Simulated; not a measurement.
**A single-molecule junction: 4,4'-biphenylene with amine ends, between Au (111) faces with adatoms**

Wanted: the relaxed junction, T(E), conductance and thermopower.

Calculated with an electronic-structure code; DFT PBE, plane waves, PAW; relaxation of a junction, electrodes held but for their tips, in the first sound run; inputs show where later runs differ.

## 1. The starting structure

The cell holds 100 atoms: 74 Au, 2 N, 12 C and 12 H. Cell: a = 8.825 Å, b = 8.825 Å, c = 32.672 Å, α = 90.0°, β = 90.0°, γ = 60.0°. Electrodes: Au (111) 3x3 face with an adatom; the apex atoms were set 11.392 Å apart; the free molecule is Nc1ccc(-c2ccc(N)cc2)cc1. Regions: lower lead, 37 atoms (37 Au); bridge, 26 atoms (2 N, 12 C and 12 H); upper lead, 37 atoms (37 Au). The structure is stacked along c, and the current runs across the ab planes.

## 2. Relaxation of the scattering region

The bridge and the electrodes' tips relax, while 72 atoms stay at the lead's spacing, so that the ends still repeat as a lead.

The input, input.yaml:

```yaml
crystal:
  lattice:
    - [8.8246926292, 0.0, 0.0]
    - [4.4123463146, 7.6424079975, 0.0]
    - [0.0, 0.0, 32.6718849545]
  atoms:
    - { symbol: Au, position: [0.722222222, 0.722222222, 0.0] }
    - { symbol: Au, position: [0.722222222, 0.055555556, 0.0] }
    - { symbol: Au, position: [0.722222222, 0.388888889, 0.0] }
    - { symbol: Au, position: [0.055555556, 0.722222222, 0.0] }
    - { symbol: Au, position: [0.055555556, 0.055555556, 0.0] }
    - { symbol: Au, position: [0.055555556, 0.388888889, 0.0] }
    - { symbol: Au, position: [0.388888889, 0.722222222, 0.0] }
    - { symbol: Au, position: [0.388888889, 0.055555556, 0.0] }
    - { symbol: Au, position: [0.388888889, 0.388888889, 0.0] }
    - { symbol: Au, position: [0.833333333, 0.833333333, 0.073512046] }
    - { symbol: Au, position: [0.833333333, 0.166666667, 0.073512046] }
    - { symbol: Au, position: [0.833333333, 0.5, 0.073512046] }
    - { symbol: Au, position: [0.166666667, 0.833333333, 0.073512046] }
    - { symbol: Au, position: [0.166666667, 0.166666667, 0.073512046] }
    - { symbol: Au, position: [0.166666667, 0.5, 0.073512046] }
    - { symbol: Au, position: [0.5, 0.833333333, 0.073512046] }
    - { symbol: Au, position: [0.5, 0.166666667, 0.073512046] }
    - { symbol: Au, position: [0.5, 0.5, 0.073512046] }
    - { symbol: Au, position: [0.944444444, 0.944444444, 0.147024093] }
    - { symbol: Au, position: [0.944444444, 0.277777778, 0.147024093] }
    - { symbol: Au, position: [0.944444444, 0.611111111, 0.147024093] }
    - { symbol: Au, position: [0.277777778, 0.944444444, 0.147024093] }
    - { symbol: Au, position: [0.277777778, 0.277777778, 0.147024093] }
    - { symbol: Au, position: [0.277777778, 0.611111111, 0.147024093] }
    - { symbol: Au, position: [0.611111111, 0.944444444, 0.147024093] }
    - { symbol: Au, position: [0.611111111, 0.277777778, 0.147024093] }
    - { symbol: Au, position: [0.611111111, 0.611111111, 0.147024093] }
    - { symbol: Au, position: [0.055555556, 0.055555556, 0.220536139] }
    - { symbol: Au, position: [0.055555556, 0.388888889, 0.220536139] }
    - { symbol: Au, position: [0.055555556, 0.722222222, 0.220536139] }
[... 7 lines left out ...]
    - { symbol: "N", position: [0.24324069, 0.628658817, 0.320344812] }
    - { symbol: C, position: [0.284536658, 0.635511921, 0.36140142] }
    - { symbol: C, position: [0.306831052, 0.772373274, 0.375447284] }
    - { symbol: C, position: [0.363029645, 0.772474904, 0.41551824] }
    - { symbol: C, position: [0.404051639, 0.632575526, 0.442194541] }
    - { symbol: C, position: [0.388872955, 0.491844568, 0.427167268] }
    - { symbol: C, position: [0.332454253, 0.492315015, 0.387089354] }
    - { symbol: C, position: [0.463372466, 0.632575717, 0.484293334] }
    - { symbol: C, position: [0.619282396, 0.491845235, 0.49932062] }
    - { symbol: C, position: [0.675230355, 0.492315918, 0.539398547] }
    - { symbol: C, position: [0.579950344, 0.635512673, 0.565086489] }
    - { symbol: C, position: [0.420794236, 0.772373482, 0.55104063] }
    - { symbol: C, position: [0.364494318, 0.772474729, 0.510969656] }
    - { symbol: "N", position: [0.628099345, 0.628659888, 0.606143108] }
    - { symbol: H, position: [0.190599118, 0.551058596, 0.31527074] }
    - { symbol: H, position: [0.172569115, 0.748062372, 0.307067906] }
    - { symbol: H, position: [0.280842087, 0.880767753, 0.355320705] }
    - { symbol: H, position: [0.377788509, 0.881980383, 0.42553664] }
    - { symbol: H, position: [0.421090614, 0.379757548, 0.446664896] }
    - { symbol: H, position: [0.3259384, 0.379306186, 0.376248573] }
    - { symbol: H, position: [0.699152224, 0.379758415, 0.479822986] }
    - { symbol: H, position: [0.794755073, 0.379307235, 0.550239378] }
    - { symbol: H, position: [0.338388325, 0.880767829, 0.571167202] }
    - { symbol: H, position: [0.240229646, 0.881979784, 0.500951252] }
    - { symbol: H, position: [0.758341271, 0.551060217, 0.611217145] }
    - { symbol: H, position: [0.579366733, 0.748063448, 0.619420048] }
[... 29 lines left out ...]
    - { symbol: Au, position: [0.611111111, 0.944444444, 0.926487954] }
    - { symbol: Au, position: [0.611111111, 0.277777778, 0.926487954] }
    - { symbol: Au, position: [0.944444444, 0.611111111, 0.926487954] }
    - { symbol: Au, position: [0.944444444, 0.944444444, 0.926487954] }
    - { symbol: Au, position: [0.944444444, 0.277777778, 0.926487954] }
    - { symbol: Au, position: [0.277777778, 0.611111111, 0.926487954] }
    - { symbol: Au, position: [0.277777778, 0.944444444, 0.926487954] }
    - { symbol: Au, position: [0.277777778, 0.277777778, 0.926487954] }
kpoints:
  mp_grid: { grid: [2, 2, 1] }
scf:
  occupations: { method: fermi_dirac, width: 0.1 }
hamiltonian:
  xc: pbe
relax:
  constraints:
    - { sites: [0, 1, 2, 3, 4, 5, 6, 7, 8, 9, 10, 11, 12, 13, 14, 15, 16, 17, 18, 19, 20, 21, 22, 23, 24, 25, 26, 27, 28, 29, 30, 31, 32, 33, 34, 35, 64, 65, 66, 67, 68, 69, 70, 71, 72, 73, 74, 75, 76, 77, 78, 79, 80, 81, 82, 83, 84, 85, 86, 87, 88, 89, 90, 91, 92, 93, 94, 95, 96, 97, 98, 99] }
  f_tol: 0.05
  max_steps: 35
```

Command:

```
$ dft run input.yaml --threads 16 --pin off --max-ram 61440MiB --backend cuda --events-out ev --progress --plain --runs-dir out --max-vram 78GiB
```

Numbers of over 12 decimals in the logs are rounded to 6 here.

What it wrote:

```text
Engine: dft, aarch64-unknown-linux-gnu
Pseudopotentials: kind: paw
Pseudopotential: Au, paw, valence charge 19, recommended cutoff 420 eV (normal), Au.paw
Pseudopotential: N, paw, valence charge 5, recommended cutoff 420 eV (normal), N.paw
Pseudopotential: C, paw, valence charge 4, recommended cutoff 420 eV (normal), C.paw
Pseudopotential: H, paw, valence charge 1, recommended cutoff 420 eV (normal), H.paw
Functional definition: PBE
  parameter kappa = 0.804
  parameter beta = 0.066725
  exchange = pbe_x(kappa = kappa, mu = beta*pi^2/3)
  correlation = pbe_c(beta = beta)
[...]
Crystal: 100 atoms, lattice volume = 2203.454 Å³
Basis set: ecut = 420 eV, 43063 PW (Γ), exchange–correlation on 120×120×450 points (8 copies of the dense FFT grid, shifted against one another)
Bands: 886, of which v1, the nominal top of the filled ones, is band 738 counted from 1 (737 counted from 0)
Symmetry: 1 space group operations
Space group: P1 (ITA 1), of the structure as read, at distance tolerance 1.3e-4 Å
k-points: 4
Non-local potential: Au, projectors of the file, l = 0: 3, l = 1: 2, l = 2: 2, l = 3: 1
Non-local potential: N, projectors of the file, l = 0: 2, l = 1: 2, l = 2: 1
Non-local potential: C, projectors of the file, l = 0: 2, l = 1: 2, l = 2: 1
Non-local potential: H, projectors of the file, l = 0: 2, l = 1: 1
PAW form: soft (Blöchl's): semilocal exchange-correlation on the pseudo side does not see the compensation charge
PAW one-centre angular grid: Au, 590 points (default); XC on 64 Gauss nodes
PAW one-centre angular grid: N, 110 points (default); XC on 64 Gauss nodes
PAW one-centre angular grid: C, 110 points (default); XC on 64 Gauss nodes
PAW one-centre angular grid: H, 110 points (default); XC on 64 Gauss nodes
Initial density: superposition of atomic densities (neutral atoms: chi_scale 0, normalization atom), corrected by the library's trained network
Initial wavefunctions: pseudopotential atomic-orbital guess
[...]
Functional: x = pbe(κ = 0.804, μ = 0.219515), c = pbe(β = 0.066725)
SCF iter   1: F=—  HF=-977011.947425 eV  |F-HF|=—  |Δ(HF+E_count)|=         —  Δρ=3.70e-3  dr2=7.75e0  ethr=1.77e-3  ⟨swp⟩=5.2  Hψ=12630  notcnv=0  defer=364
preconditioner: auto → LDOS  [metal: Δε(μ)=0.133 eV  Ē_g=9.131 eV  σ=0.100 eV  W_gap=0.30  n_scr=638 (ndim 8)  ℏωp=23.5 eV  f_vac=0.301  D(μ)=40.36/eV (n_scr^D=240)  β→1.0]
SCF iter   2: F=—  HF=-977011.857353 eV  |F-HF|=—  |Δ(HF+E_count)|=   9.01e-2  Δρ=2.53e-3  dr2=2.48e-1  ethr=5.25e-4  ⟨swp⟩=2.2  Hψ=4743  notcnv=0  defer=416
[...]
SCF iter   7: F=-977011.825417 eV  HF=-977011.825457 eV  |F-HF|=4.07e-5  |Δ(HF+E_count)|=   3.60e-5  Δρ=2.12e-5  dr2=4.55e-5  ethr=4.23e-9  ⟨swp⟩=2.0  Hψ=11106  notcnv=0
SCF 1 converged in 7 iterations: F = -977011.825417 eV  dr2 = 4.55e-5
  greatest PAW one-centre occupation: 1.000 electrons in one spin orbital (limit 2), on the Au atom at site 34 (counted from 0), in its partial waves of l = 0
relax step   1: F+E_penalty+E_count = -977011.82541658 eV  Δ(F+E_penalty+E_count) = +0.000e0 eV  max|allowed force component| = 1.321e0 eV/Å  Δτ_max = 0.0000 Å  (7 SCF iters, dr2 threshold 6.25e-5 eV, accepted)
[...]
iter 1 solved again at ethr=1.42e-5 eV; its pass at ethr=3.10e-3 eV (dr2=2.10e-1 eV) is discarded
SCF iter   1: F=—  HF=-977012.095168 eV  |F-HF|=—  |Δ(HF+E_count)|=         —  Δρ=3.60e-3  dr2=1.79e-1  ethr=1.42e-5  ⟨swp⟩=2.0  Hψ=12995  notcnv=0  defer=420
preconditioner: auto → LDOS  [metal: Δε(μ)=0.130 eV  Ē_g=9.176 eV  σ=0.100 eV  W_gap=0.31  n_scr=638 (ndim 8)  ℏωp=23.5 eV  f_vac=0.303  D(μ)=37.41/eV (n_scr^D=228)  β→1.0]
SCF iter   2: F=—  HF=-977012.097429 eV  |F-HF|=—  |Δ(HF+E_count)|=   2.26e-3  Δρ=1.65e-3  dr2=9.06e-2  ethr=1.21e-5  ⟨swp⟩=3.0  Hψ=7088  notcnv=0  defer=420
[...]
SCF iter   6: F=-977012.082226 eV  HF=-977012.082233 eV  |F-HF|=6.87e-6  |Δ(HF+E_count)|=   1.19e-5  Δρ=1.76e-5  dr2=1.13e-5  ethr=6.07e-9  ⟨swp⟩=4.0  Hψ=10756  notcnv=0
SCF 2 converged in 6 iterations: F = -977012.082226 eV  dr2 = 1.13e-5
relax step   2: F+E_penalty+E_count = -977012.08222624 eV  Δ(F+E_penalty+E_count) = -2.568e-1 eV  max|allowed force component| = 6.122e-1 eV/Å  Δτ_max = 0.1949 Å  (6 SCF iters, dr2 threshold 1.00e-4 eV, accepted)
[...]
SCF 3 converged in 7 iterations: F = -977012.185570 eV  dr2 = 4.11e-6
relax step   3: F+E_penalty+E_count = -977012.18557048 eV  Δ(F+E_penalty+E_count) = -1.033e-1 eV  max|allowed force component| = 1.548e-1 eV/Å  Δτ_max = 0.1595 Å  (7 SCF iters, dr2 threshold 2.34e-5 eV, accepted)
[...]
relax step   4: F+E_penalty+E_count = -977012.21580707 eV  Δ(F+E_penalty+E_count) = -3.024e-2 eV  max|allowed force component| = 9.753e-2 eV/Å  Δτ_max = 0.1521 Å  (9 SCF iters, accepted)
[...]
relax step   5: F+E_penalty+E_count = -977012.23448572 eV  Δ(F+E_penalty+E_count) = -1.868e-2 eV  max|allowed force component| = 1.039e-1 eV/Å  Δτ_max = 0.1955 Å  (9 SCF iters, accepted)
[...]
relax step   6: F+E_penalty+E_count = -977012.23904420 eV  Δ(F+E_penalty+E_count) = -4.558e-3 eV  max|allowed force component| = 5.639e-2 eV/Å  Δτ_max = 0.0691 Å  (6 SCF iters, dr2 threshold 4.29e-6 eV, accepted)
[...]
SCF 7 converged in 7 iterations: F = -977012.241008 eV  dr2 = 8.41e-8
relax step   7: F+E_penalty+E_count = -977012.24100849 eV  Δ(F+E_penalty+E_count) = -1.964e-3 eV  max|allowed force component| = 2.265e-2 eV/Å  Δτ_max = 0.0316 Å  (7 SCF iters, accepted)
SCF converged after 7 iterations
[...]
- { symbol: C, position: [0.388206, 0.645688, 0.442298] }
    - { symbol: C, position: [0.388179, 0.494153, 0.429065] }
    - { symbol: C, position: [0.331539, 0.483788, 0.390154] }
    - { symbol: C, position: [0.464428, 0.646299, 0.482215] }
    - { symbol: C, position: [0.616252, 0.495224, 0.495530] }
    - { symbol: C, position: [0.685677, 0.487059, 0.534045] }
    - { symbol: C, position: [0.603362, 0.631191, 0.560271] }
    - { symbol: C, position: [0.457557, 0.786142, 0.546805] }
    - { symbol: C, position: [0.389440, 0.792948, 0.508082] }
    - { symbol: N, position: [0.656197, 0.612702, 0.601637] }
    - { symbol: H, position: [0.204584, 0.517344, 0.316276] }
    - { symbol: H, position: [0.167046, 0.717760, 0.306224] }
    - { symbol: H, position: [0.216047, 0.893033, 0.356043] }
    - { symbol: H, position: [0.316475, 0.910519, 0.425862] }
    - { symbol: H, position: [0.434130, 0.382726, 0.449727] }
    - { symbol: H, position: [0.336224, 0.363968, 0.379777] }
    - { symbol: H, position: [0.680587, 0.382665, 0.475150] }
    - { symbol: H, position: [0.801494, 0.367819, 0.544408] }
    - { symbol: H, position: [0.394137, 0.898348, 0.567393] }
    - { symbol: H, position: [0.272060, 0.911923, 0.498266] }
    - { symbol: H, position: [0.785197, 0.525071, 0.606816] }
    - { symbol: H, position: [0.623209, 0.727076, 0.616497] }
    - { symbol: Au, position: [0.504725, 0.503463, 0.640950] }
    - { symbol: Au, position: [0.277778, 0.277778, 0.705952] }
    - { symbol: Au, position: [0.277777778, 0.611111, 0.705952] }
    - { symbol: Au, position: [0.277778, 0.944444, 0.705952] }
    - { symbol: Au, position: [0.611111, 0.277778, 0.705952] }
    - { symbol: Au, position: [0.611111111, 0.611111, 0.705952] }
    - { symbol: Au, position: [0.611111, 0.944444, 0.705952] }
    - { symbol: Au, position: [0.944444, 0.277778, 0.705952] }
    - { symbol: Au, position: [0.944444, 0.611111, 0.705952] }
    - { symbol: Au, position: [0.944444, 0.944444, 0.705952] }
    - { symbol: Au, position: [0.388888889, 0.388889, 0.779464] }
    - { symbol: Au, position: [0.388889, 0.722222, 0.779464] }
    - { symbol: Au, position: [0.388889, 0.055555556, 0.779464] }
    - { symbol: Au, position: [0.722222, 0.388889, 0.779464] }
    - { symbol: Au, position: [0.722222, 0.722222, 0.779464] }
    - { symbol: Au, position: [0.722222222, 0.055555556, 0.779464] }
    - { symbol: Au, position: [0.055556, 0.388889, 0.779464] }
    - { symbol: Au, position: [0.055556, 0.722222, 0.779464] }
    - { symbol: Au, position: [0.055556, 0.055555556, 0.779464] }
    - { symbol: Au, position: [0.500000, 0.5, 0.852976] }
    - { symbol: Au, position: [0.5, 0.833333, 0.852976] }
    - { symbol: Au, position: [0.5, 0.166667, 0.852976] }
    - { symbol: Au, position: [0.833333, 0.5, 0.852976] }
    - { symbol: Au, position: [0.833333, 0.833333, 0.852976] }
    - { symbol: Au, position: [0.833333333, 0.166667, 0.852976] }
    - { symbol: Au, position: [0.166667, 0.5, 0.852976] }
    - { symbol: Au, position: [0.166666667, 0.833333, 0.852976] }
    - { symbol: Au, position: [0.166667, 0.166667, 0.852976] }
    - { symbol: Au, position: [0.611111111, 0.611111, 0.926488] }
    - { symbol: Au, position: [0.611111, 0.944444, 0.926488] }
    - { symbol: Au, position: [0.611111, 0.277778, 0.926488] }
    - { symbol: Au, position: [0.944444, 0.611111, 0.926488] }
    - { symbol: Au, position: [0.944444, 0.944444, 0.926488] }
    - { symbol: Au, position: [0.944444, 0.277778, 0.926488] }
    - { symbol: Au, position: [0.277777778, 0.611111, 0.926488] }
    - { symbol: Au, position: [0.277778, 0.944444, 0.926488] }
    - { symbol: Au, position: [0.277778, 0.277778, 0.926488] }
```

Wall time 13 s (1 × NVIDIA GB200 with 16 threads of Arm Neoverse V2, shared host); peak memory 1.9 GiB.

Step by step:

```csv
step,energy less that of the first step (eV),largest force component (eV/Å)
1,0.0000,1.3209
2,-0.2568,0.6122
3,-0.3602,0.1548
4,-0.3904,0.0975
5,-0.4091,0.1039
6,-0.4136,0.0564
7,-0.4156,0.0227
```

The atoms that moved most (Å):

```csv
atom,dx,dy,dz,length
H60,0.570,0.134,-0.123,0.598
H54,-0.518,0.094,0.024,0.527
H61,0.413,0.229,-0.088,0.480
H55,-0.415,0.218,0.011,0.469
C49,0.385,0.105,-0.138,0.423
C40,-0.351,0.074,0.049,0.362
C50,0.310,0.156,-0.094,0.360
H63,0.294,-0.160,-0.095,0.348
```

This step gave:

- energy at zero smearing: -977011.6361 eV

The largest force component on a free atom ends at 0.023 eV/Å, under the limit of 0.05. The apex atoms end 11.62 Å apart, and their nearest bridge atoms lie at 2.33 Å (Au–N) and 2.38 Å (Au–N).

(Continued in part 2 of 3.)

[Logs are printed without paths, hosts, clocks, repeated set-up lines and the standing remarks that a program may print on its own settings, such as how far it seeks lower states.]

[Hosts, paths, dates, database ids (printed as entryN), source tags and the programs' standing remarks are cut or masked in the printed files.]
